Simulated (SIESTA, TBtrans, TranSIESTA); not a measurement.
# Green-function transport: In chain with one C atom in line, part 3 of 3

A study of how the conductance of In chain with one C atom in line changes with the level of theory. The current runs along the third cell vector; the first and last atoms are layers of the leads.

SIESTA 5.4.2, TranSIESTA 5.4.2 and TBtrans 5.4.2; PBE, numerical atomic orbitals (DZP), PseudoDojo norm-conserving files converted to PSML; other levels are named step by step (the session's first sound run).

So far, transmission at the Fermi level: step 4 (T(E) at 0 V, case PBE, DZP) 1.29; step 6 (case basis SZ) 1.36; step 8 (case basis DZ) 1.29.

**9. The junction at zero bias, case basis SZP**

This step: PBE, numerical atomic orbitals (SZP), PseudoDojo norm-conserving files converted to PSML; open system by non-equilibrium Green functions (TranSIESTA 5.4.2).

Changed here: basis SZP. A smaller basis is cheaper as a rule and a larger one more complete; the conductance shows what that is worth. The electrode was run again at this level first.

File DEV.fdf:

```
SystemLabel DEV
NumberOfAtoms 11
NumberOfSpecies 2
%block ChemicalSpeciesLabel
  1 49 In
  2 6 C
%endblock ChemicalSpeciesLabel
LatticeConstant 1.0 Ang
%block LatticeVectors
  9.000000 0.000000 0.000000
  0.000000 9.000000 0.000000
  0.000000 0.000000 30.641400
%endblock LatticeVectors
AtomicCoordinatesFormat Ang
%block AtomicCoordinatesAndAtomicSpecies
  4.500000 4.500000 1.475000 1
  4.500000 4.500000 4.425000 1
  4.500000 4.500000 7.375000 1
  4.500000 4.500000 10.325000 1
  4.500000 4.500000 13.275000 1
  4.500000 4.500000 15.320700 2
  4.500000 4.500000 17.366400 1
  4.500000 4.500000 20.316400 1
  4.500000 4.500000 23.266400 1
  4.500000 4.500000 26.216400 1
  4.500000 4.500000 29.166400 1
%endblock AtomicCoordinatesAndAtomicSpecies
XC.Functional GGA
XC.Authors PBE
PAO.BasisSize SZP
PAO.EnergyShift 0.01 Ry
PAO.SplitNorm 0.15
Mesh.Cutoff 250 Ry
ElectronicTemperature 300 K
Spin non-polarized
MaxSCFIterations 200
SCF.MustConverge true
SCF.DM.Tolerance 0.002
SCF.H.Tolerance 0.03 eV
TS.SCF.DM.Tolerance 0.0001
TS.SCF.H.Tolerance 2.205e-04 Ry
SCF.Mixer.Method Pulay
SCF.Mixer.Weight 0.1
SCF.Mixer.History 10
WriteMullikenPop 1
%block kgrid.MonkhorstPack
  1 0 0 0.0
  0 1 0 0.0
  0 0 5 0.0
%endblock kgrid.MonkhorstPack
%block TS.Elecs
  Left
  Right
%endblock TS.Elecs
%block TS.Elec.Left
  HS ELEC.TSHS
  chemical-potential Left
  semi-inf-direction -A3
  electrode-position 1
  bulk true
  Eta 0.0001 eV
  Out-of-core true
  tbt.Out-of-core false
%endblock TS.Elec.Left
%block TS.Elec.Right
  HS ELEC.TSHS
  chemical-potential Right
  semi-inf-direction +A3
  electrode-position end -1
  bulk true
  Eta 0.0001 eV
  Out-of-core true
  tbt.Out-of-core false
%endblock TS.Elec.Right
%block TS.ChemPots
  Left
  Right
%endblock TS.ChemPots
%block TS.ChemPot.Left
  mu V/2
  contour.eq
    begin
      C-Left
      T-Left
    end
%endblock TS.ChemPot.Left
%block TS.Contour.C-Left
  part circle
  from -40.0 eV + V/2 to -10 kT + V/2
  points 25
  method g-legendre
%endblock TS.Contour.C-Left
%block TS.Contour.T-Left
  part tail
  from prev to inf
  points 10
  method g-fermi
%endblock TS.Contour.T-Left
%block TS.ChemPot.Right
  mu -V/2
  contour.eq
    begin
      C-Right
      T-Right
    end
%endblock TS.ChemPot.Right
%block TS.Contour.C-Right
  part circle
  from -40.0 eV - V/2 to -10 kT - V/2
  points 25
  method g-legendre
%endblock TS.Contour.C-Right
%block TS.Contour.T-Right
  part tail
  from prev to inf
  points 10
  method g-fermi
%endblock TS.Contour.T-Right
TS.Elecs.Neglect.Principal true
TS.Contours.Eq.Pole 2.5 eV
%block TS.Contours.nEq
  neq
%endblock TS.Contours.nEq
%block TS.Contour.nEq.neq
  part line
  from -|V|/2 - 5 kT to |V|/2 + 5 kT
  delta 0.02 eV
  method mid-rule
%endblock TS.Contour.nEq.neq
SaveElectrostaticPotential true
DM.UseSaveDM true
SolutionMethod transiesta
TS.Voltage 0 eV
TS.SCF.dQ.Converge false
TS.Contours.nEq.Eta 0.005 eV
```

Command:

```sh
$ OMP_NUM_THREADS=1 mpirun -n 2 siesta DEV.fdf > szp.scf0.out
```

Log:

```text
[...]
initatomlists: Number of atoms, orbitals, and projectors:     11   149   188
siesta: k-grid: Number of k-points = 3
ts: Voltage                                         =    0.0000 Volts
Attempting to read DM, EDM from TSDE file... Failed...
Attempting to read DM from file... Failed...
InitMesh: MESH = 90 x 90 x 300 = 2430000
[...]
iscf     Eharris(eV)        E_KS(eV)     FreeEng(eV)     dDmax    Ef(eV) dHmax(eV)
[...]
ts-scf:    7   -22645.840635   -22645.842933   -22645.842933  0.000368 -3.471359  0.022148
[...]
ts-q:    55.407    38.380     0.602    38.380     0.602  0.410E-02
ts-scf:   10   -22645.858435   -22645.858126   -22645.858126  0.000065 -3.471359  0.002186
[...]
SCF Convergence by DM+H criterion
max |DM_out - DM_in|         :     0.0000654288
max |H_out - H_in|      (eV) :     0.0021855167
     Q(TS) - Q(dev)          :     0.0040983230
SCF cycle converged after 10 iterations
Total charge                  [Q]  :    134.00410
Excess charge                [dQ]  :  4.09832E-03
siesta:         Total =  -18217.460386
siesta:         Fermi =      -3.471359
dhscf: Vacuum level (max, mean) =    0.781804    0.123621 eV
Job completed
```

Run time: 39 s. Hardware: 2 MPI ranks of Arm Neoverse V2, shared host; peak memory 0.74 GiB.

The open region is not held to a fixed charge; it ends 0.0041 electron over neutrality, which is small.

**10. T(E) at 0 V, case basis SZP**

This step: PBE, numerical atomic orbitals (SZP), PseudoDojo norm-conserving files converted to PSML; open system by non-equilibrium Green functions (TBtrans 5.4.2).

File TBT.fdf:

```
TS.Voltage 0 eV
%block TBT.k
  1 0 0 0.0
  0 1 0 0.0
  0 0 1 0.0
%endblock TBT.k
%block TBT.Contour.line
  from -2.0125 eV to 2.0125 eV
  delta 0.025 eV
  method mid-rule
%endblock TBT.Contour.line
TBT.T.Bulk true
TBT.DOS.Gf true
TBT.T.Eig 3
TBT.Elecs.Eta 0.0001 eV
TBT.DOS.A true
TBT.Current.Orb true
%include DEV.fdf
```

Command:

```sh
$ OMP_NUM_THREADS=1 mpirun -n 2 tbtrans TBT.fdf > szp.tbt0.out
```

Log:

```text
[set-up: chosen lines alone; mixer, timer, moment and ruler lines and repeats of a warning are left out throughout]
                           *  WELCOME TO TBtrans  *
reinit: Reading from file TBT.fdf
reinit: System Label: DEV
tbt: Number of transport k-points = 1
tbt: Electronic temperature (reference)             =  300.0000 K
tbt: No applied bias
tbt:           >> Electrodes <<
tbt: >> Left
tbt:   Chemical shift                               =    0.000000 eV
tbt:   Electronic temperature                       =  300.000000 K
[...]
tbt:   Chemical shift                               =    0.000000 eV
tbt:   Electronic temperature                       =  300.000000 K
tbt:   Electrode self-energy imaginary Eta          =  0.1000E-03 eV
ts:              >> TBtrans contour <<
 Left principal cell is perfect!
 Right principal cell is perfect!
Region (5): [A]-device
  [ 4 -- 8 ]
  [ 1 -- 3 ]
  [ 4 -- 5 ]
  [ 9 -- 11 ]
  [ 7 -- 8 ]
Region (2): [TRI] device region
tbt: [memory] sum of electrode and sparse: 502.832 kB
tbt: Estimated file size of DEV.TBT.nc: 2.512 MB
[...]
Currents (ensure entire Fermi function window):
Left -> Right, V [V] / I [A]:  0.00000     V /  0.00000     A
Left -> Right, V [V] / P [W]:  0.00000     V /  0.00000     W
```

It took 1.4 s on 2 MPI ranks; peak memory 0.19 GiB.

One spin; set to 0 where a lead has no channel. Table of transmission by energy, zero at the Fermi level:

```csv
energy (eV),transmission
-2.000,0.204
-1.900,0
-1.800,0
-1.700,0
-1.600,0
-1.500,0
-1.400,0
-1.300,0
-1.200,0.447
-1.100,0.569
-1.000,0.595
-0.900,0.601
-0.800,0.601
-0.700,0.598
-0.600,0.594
-0.500,0.589
-0.400,0.584
-0.300,0.579
-0.200,0.575
-0.100,1.10
0.000,1.32
0.050,1.33
0.100,1.31
0.200,1.26
0.300,1.20
0.400,1.15
0.500,1.11
0.600,1.08
0.700,1.07
0.800,1.06
0.900,1.05
1.000,1.06
1.100,1.07
1.200,1.09
1.300,1.11
1.400,1.14
1.500,1.18
1.600,1.22
1.700,1.27
1.800,1.33
1.900,1.40
2.000,1.47
```

The conductance is 1.29 G0, 1.6 % over that of the case PBE, DZP. The largest eigenchannels at the Fermi level pass 0.57, 0.38 and 0.38.

**11. Self-consistent junction, 0 V, case energy shift 0.02 Ry**

This step: PBE, numerical atomic orbitals (DZP), PseudoDojo norm-conserving files converted to PSML; open system by non-equilibrium Green functions (TranSIESTA 5.4.2).

Changed here: energy shift 0.02 Ry. The energy shift sets how far the orbitals reach: a smaller one gives longer tails, which matter for tunnelling. The electrode was run again at this level first.

Changes to DEV.fdf since step 9:

```diff
@@ -29,4 +29,4 @@
 XC.Authors PBE
-PAO.BasisSize SZP
-PAO.EnergyShift 0.01 Ry
+PAO.BasisSize DZP
+PAO.EnergyShift 0.02 Ry
 PAO.SplitNorm 0.15
```

Command:

```sh
$ OMP_NUM_THREADS=1 mpirun -n 2 siesta DEV.fdf > short.scf0.out
```

Log:

```text
[...]
initatomlists: Number of atoms, orbitals, and projectors:     11   193   188
siesta: k-grid: Number of k-points = 3
ts: Voltage                                         =    0.0000 Volts
Attempting to read DM, EDM from TSDE file... Failed...
Attempting to read DM from file... Failed...
InitMesh: MESH = 90 x 90 x 300 = 2430000
[...]
iscf     Eharris(eV)        E_KS(eV)     FreeEng(eV)     dDmax    Ef(eV) dHmax(eV)
[...]
ts-scf:    8   -22658.518568   -22658.554258   -22658.554258  0.001001 -3.051162  0.032714
[...]
ts-q:    55.228    38.259     0.735    38.259     0.735  0.831E-02
ts-scf:   11   -22658.586426   -22658.585863   -22658.585863  0.000023 -3.051162  0.001647
[...]
SCF Convergence by DM+H criterion
max |DM_out - DM_in|         :     0.0000230757
max |H_out - H_in|      (eV) :     0.0016472515
     Q(TS) - Q(dev)          :     0.0083111287
SCF cycle converged after 11 iterations
Total charge                  [Q]  :    134.00831
Excess charge                [dQ]  :  8.31113E-03
siesta:         Total =  -18208.735261
siesta:         Fermi =      -3.051162
dhscf: Vacuum level (max, mean) =    0.917231    0.123052 eV
Job completed
```

The job ended after 36 s (2 MPI ranks; peak memory 0.73 GiB).

The open region is not held to a fixed charge; it ends 0.0083 electron over neutrality, which is small.

**12. Transmission at zero bias, case energy shift 0.02 Ry**

This step: PBE, numerical atomic orbitals (DZP), PseudoDojo norm-conserving files converted to PSML; open system by non-equilibrium Green functions (TBtrans 5.4.2).

TBT.fdf is that of step 10.

Command:

```sh
$ OMP_NUM_THREADS=1 mpirun -n 2 tbtrans TBT.fdf > short.tbt0.out
```

Log:

```text
[set-up: chosen lines alone; mixer, timer, moment and ruler lines and repeats of a warning are left out throughout]
                           *  WELCOME TO TBtrans  *
reinit: Reading from file TBT.fdf
reinit: System Label: DEV
tbt: Number of transport k-points = 1
tbt: Electronic temperature (reference)             =  300.0000 K
tbt: No applied bias
tbt:           >> Electrodes <<
tbt: >> Left
tbt:   Chemical shift                               =    0.000000 eV
tbt:   Electronic temperature                       =  300.000000 K
[...]
tbt:   Chemical shift                               =    0.000000 eV
tbt:   Electronic temperature                       =  300.000000 K
tbt:   Electrode self-energy imaginary Eta          =  0.1000E-03 eV
ts:              >> TBtrans contour <<
 Left principal cell is perfect!
 Right principal cell is perfect!
Region (5): [A]-device
  [ 4 -- 8 ]
  [ 1 -- 3 ]
  [ 4 -- 5 ]
  [ 9 -- 11 ]
  [ 7 -- 8 ]
Region (3): [TRI] device region
tbt: [memory] sum of electrode and sparse: 820.832 kB
tbt: Estimated file size of DEV.TBT.nc: 3.976 MB
[...]
Currents (ensure entire Fermi function window):
Left -> Right, V [V] / I [A]:  0.00000     V /  0.00000     A
Left -> Right, V [V] / P [W]:  0.00000     V /  0.00000     W
```

Elapsed: 2.1 s, on 2 MPI ranks; peak memory 0.2 GiB.

One spin; set to 0 where a lead has no channel. Table of transmission by energy, zero at the Fermi level:

```csv
energy (eV),transmission
-2.000,0.241
-1.900,0
-1.800,0
-1.700,0
-1.600,0
-1.500,0
-1.400,0
-1.300,0.501
-1.200,0.644
-1.100,0.663
-1.000,0.663
-0.900,0.659
-0.800,0.653
-0.700,0.647
-0.600,0.641
-0.500,0.635
-0.400,0.629
-0.300,0.623
-0.200,0.618
-0.100,1.10
0.000,1.31
0.050,1.33
0.100,1.32
0.200,1.28
0.300,1.23
0.400,1.19
0.500,1.15
0.600,1.13
0.700,1.11
0.800,1.10
0.900,1.10
1.000,1.11
1.100,1.12
1.200,1.14
1.300,1.17
1.400,1.20
1.500,1.24
1.600,1.29
1.700,1.35
1.800,1.41
1.900,1.48
2.000,1.56
```

The conductance is 1.29 G0, 1.3 % over that of the case PBE, DZP. The largest eigenchannels at the Fermi level pass 0.61, 0.35 and 0.35.

**13. The ladder of levels**

This step: transmission of one junction over levels of basis, functional and code, with cost (SIESTA post-processed).

The levels are set side by side. They share one geometry, unless a row names other leads, so they differ by the settings that each row names.

Times from shared hosts. Ladder, by row:

```
               level  program  T at E_F, sum over listed spins  conductance (G0)  r.m.s. of T(E) from the first row  core-minutes, all zero-bias steps
            PBE, DZP  TBtrans                            1.294             1.271                                  0                               1.84
            basis SZ  TBtrans                            1.363             1.345                             0.1581                               1.29
            basis DZ  TBtrans                            1.295             1.277                             0.1521                               1.39
           basis SZP  TBtrans                            1.317             1.292                            0.06041                               1.55
energy shift 0.02 Ry  TBtrans                            1.311             1.288                            0.05271                               1.43
```

1e-10 stands for smaller values and for energies where a level's lead has no channel. The transmission by energy, zero at the Fermi level:

| energy (eV) | PBE, DZP | basis SZ | basis DZ | basis SZP | energy shift 0.02 Ry |
| --- | --- | --- | --- | --- | --- |
| -2.000 | 0.233 | 0.518 | 0.560 | 0.204 | 0.241 |
| -1.800 | 1.0e-10 | 0.385 | 0.462 | 1.0e-10 | 1.0e-10 |
| -1.600 | 1.0e-10 | 1.0e-10 | 1.0e-10 | 1.0e-10 | 1.0e-10 |
| -1.400 | 1.0e-10 | 1.0e-10 | 1.0e-10 | 1.0e-10 | 1.0e-10 |
| -1.200 | 0.585 | 0.190 | 0.395 | 0.447 | 0.644 |
| -1.000 | 0.643 | 0.567 | 0.613 | 0.595 | 0.663 |
| -0.800 | 0.638 | 0.583 | 0.615 | 0.601 | 0.653 |
| -0.600 | 0.628 | 0.581 | 0.607 | 0.594 | 0.641 |
| -0.400 | 0.617 | 0.578 | 0.598 | 0.584 | 0.629 |
| -0.200 | 0.606 | 0.574 | 0.590 | 0.575 | 0.618 |
| 0.000 | 1.29 | 1.36 | 1.29 | 1.32 | 1.31 |
| 0.050 | 1.31 | 1.37 | 1.31 | 1.33 | 1.33 |
| 0.200 | 1.26 | 1.32 | 1.29 | 1.26 | 1.28 |
| 0.400 | 1.17 | 1.24 | 1.22 | 1.15 | 1.19 |
| 0.600 | 1.12 | 1.19 | 1.17 | 1.08 | 1.13 |
| 0.800 | 1.09 | 1.18 | 1.16 | 1.06 | 1.10 |
| 1.000 | 1.10 | 1.20 | 1.17 | 1.06 | 1.11 |
| 1.200 | 1.13 | 1.25 | 1.22 | 1.09 | 1.14 |
| 1.400 | 1.20 | 1.33 | 1.29 | 1.14 | 1.20 |
| 1.600 | 1.28 | 1.43 | 1.38 | 1.22 | 1.29 |
| 1.800 | 1.40 | 1.56 | 1.51 | 1.33 | 1.41 |
| 2.000 | 1.55 | 1.72 | 1.66 | 1.47 | 1.56 |

**14. The junction at zero bias: weight = 0.01 and history = 3**

This step: PBE, numerical atomic orbitals (DZP), PseudoDojo norm-conserving files converted to PSML; open system by non-equilibrium Green functions (TranSIESTA 5.4.2).

Changed here: weight 0.01, history 3. The mixing changes the road to self-consistency and should leave the result alone.

Changes to DEV.fdf since step 11:

```diff
@@ -30,3 +30,3 @@
 PAO.BasisSize DZP
-PAO.EnergyShift 0.02 Ry
+PAO.EnergyShift 0.01 Ry
 PAO.SplitNorm 0.15
@@ -42,4 +42,4 @@
 SCF.Mixer.Method Pulay
-SCF.Mixer.Weight 0.1
-SCF.Mixer.History 10
+SCF.Mixer.Weight 0.01
+SCF.Mixer.History 3
 WriteMullikenPop 1
```

Command:

```sh
$ OMP_NUM_THREADS=1 mpirun -n 2 siesta DEV.fdf > dzp.v0.scf0.out
```

Log:

```text
[...]
initatomlists: Number of atoms, orbitals, and projectors:     11   193   188
siesta: k-grid: Number of k-points = 3
ts: Voltage                                         =    0.0000 Volts
Attempting to read DM, EDM from TSDE file... Failed...
Attempting to read DM from file... Failed...
InitMesh: MESH = 90 x 90 x 300 = 2430000
[...]
iscf     Eharris(eV)        E_KS(eV)     FreeEng(eV)     dDmax    Ef(eV) dHmax(eV)
[...]
ts-scf:   29   -22643.192468   -22643.193251   -22643.193251  0.000044 -3.343303  0.003005
[...]
ts-q:    55.233    38.206     0.764    38.206     0.764  0.968E-02
ts-scf:   32   -22643.192074   -22643.191728   -22643.191728  0.000014 -3.343303  0.002951
[...]
SCF Convergence by DM+H criterion
max |DM_out - DM_in|         :     0.0000135107
max |H_out - H_in|      (eV) :     0.0029513394
     Q(TS) - Q(dev)          :     0.0096847995
SCF cycle converged after 32 iterations
Total charge                  [Q]  :    134.00968
Excess charge                [dQ]  :  9.68480E-03
siesta:         Total =  -18219.400494
siesta:         Fermi =      -3.343303
dhscf: Vacuum level (max, mean) =    0.772688    0.094715 eV
Job completed
```

Wall time 2.1 min (2 MPI ranks); peak memory 0.79 GiB.

The open region is not held to a fixed charge; it ends 0.0097 electron over neutrality, which is small.

**15. Transmission at zero bias: weight = 0.01 and history = 3**

This step: PBE, numerical atomic orbitals (DZP), PseudoDojo norm-conserving files converted to PSML; open system by non-equilibrium Green functions (TBtrans 5.4.2).

TBT.fdf is that of step 12.

Command:

```sh
$ OMP_NUM_THREADS=1 mpirun -n 2 tbtrans TBT.fdf > dzp.v0.tbt0.out
```

Log:

```text
[set-up: chosen lines alone; mixer, timer, moment and ruler lines and repeats of a warning are left out throughout]
                           *  WELCOME TO TBtrans  *
reinit: Reading from file TBT.fdf
reinit: System Label: DEV
tbt: Number of transport k-points = 1
tbt: Electronic temperature (reference)             =  300.0000 K
tbt: No applied bias
tbt:           >> Electrodes <<
tbt: >> Left
tbt:   Chemical shift                               =    0.000000 eV
tbt:   Electronic temperature                       =  300.000000 K
[...]
tbt:   Chemical shift                               =    0.000000 eV
tbt:   Electronic temperature                       =  300.000000 K
tbt:   Electrode self-energy imaginary Eta          =  0.1000E-03 eV
ts:              >> TBtrans contour <<
 Left principal cell is perfect!
 Right principal cell is perfect!
Region (5): [A]-device
  [ 4 -- 8 ]
  [ 1 -- 3 ]
  [ 4 -- 5 ]
  [ 9 -- 11 ]
  [ 7 -- 8 ]
Region (2): [TRI] device region
tbt: [memory] sum of electrode and sparse: 837.082 kB
tbt: Estimated file size of DEV.TBT.nc: 4.174 MB
[...]
Currents (ensure entire Fermi function window):
Left -> Right, V [V] / I [A]:  0.00000     V /  0.00000     A
Left -> Right, V [V] / P [W]:  0.00000     V /  0.00000     W
```

The job ended after 2.1 s (2 MPI ranks; peak memory 0.2 GiB).

One spin; set to 0 where a lead has no channel. The transmission by energy, zero at the Fermi level:

| energy (eV) | transmission |
| --- | --- |
| -2.000 | 0.232 |
| -1.800 | 0 |
| -1.600 | 0 |
| -1.400 | 0 |
| -1.200 | 0.584 |
| -1.000 | 0.642 |
| -0.800 | 0.638 |
| -0.600 | 0.627 |
| -0.400 | 0.616 |
| -0.200 | 0.606 |
| 0.000 | 1.29 |
| 0.050 | 1.31 |
| 0.200 | 1.26 |
| 0.400 | 1.17 |
| 0.600 | 1.12 |
| 0.800 | 1.09 |
| 1.000 | 1.10 |
| 1.200 | 1.13 |
| 1.400 | 1.20 |
| 1.600 | 1.29 |
| 1.800 | 1.40 |
| 2.000 | 1.55 |

The conductance is 1.27 G0, within 0.5 % of that of the case PBE, DZP. The largest eigenchannels at the Fermi level pass 0.60, 0.35 and 0.35.

**16. What came out**

```yaml
conductance_pbe_dzp: 1.27 G₀
conductance_basis_sz: 1.35 G₀
conductance_basis_dz: 1.28 G₀
conductance_basis_szp: 1.29 G₀
conductance_energy_shift_0p02_ry: 1.29 G₀
conductance_weight_0p01_history_3: 1.27 G₀
```

What this shows: The conductance is 1.27 G0 by PBE, DZP and spans 1.27 (PBE, DZP) to 1.35 G0 (basis SZ) over the 5 levels of the ladder counted here; side tests aren't counted. So the choice hardly matters here. In the case PBE, DZP the junction passes 42 % of what the lead's channels allow. Among rungs that give a conductance the cost spans 1.3 to 1.8 core-minutes on shared hosts, where costs within about 30 % count as alike and the number of cycles enters too; among the ladder's rungs the cheapest within 10 % of the conductance by PBE, DZP is basis SZ, basis DZ, energy shift 0.02 Ry or basis SZP, a match at the Fermi level that need not hold over the whole curve. The geometry stands as built, unrelaxed. The leads are evenly spaced chains of single atoms, an idealisation: real ones can dimerise or buckle, and some carry moments. Of the session's 19 records, 5 are not shown: repeated electrode runs and relaxations, cycles of the same form as earlier ones, some side tests of settings, or summaries that rest on unsound runs.

[Logs are printed without paths, hosts, clocks, repeated set-up lines and the standing remarks that a program may print on its own settings, such as how far it seeks lower states.]

[Hosts, paths, dates, database ids (printed as entryN), source tags and the programs' standing remarks are cut or masked in the printed files.]

[The hand estimate by Mott's formula is printed only where it lies within 25 % of the full integral.]
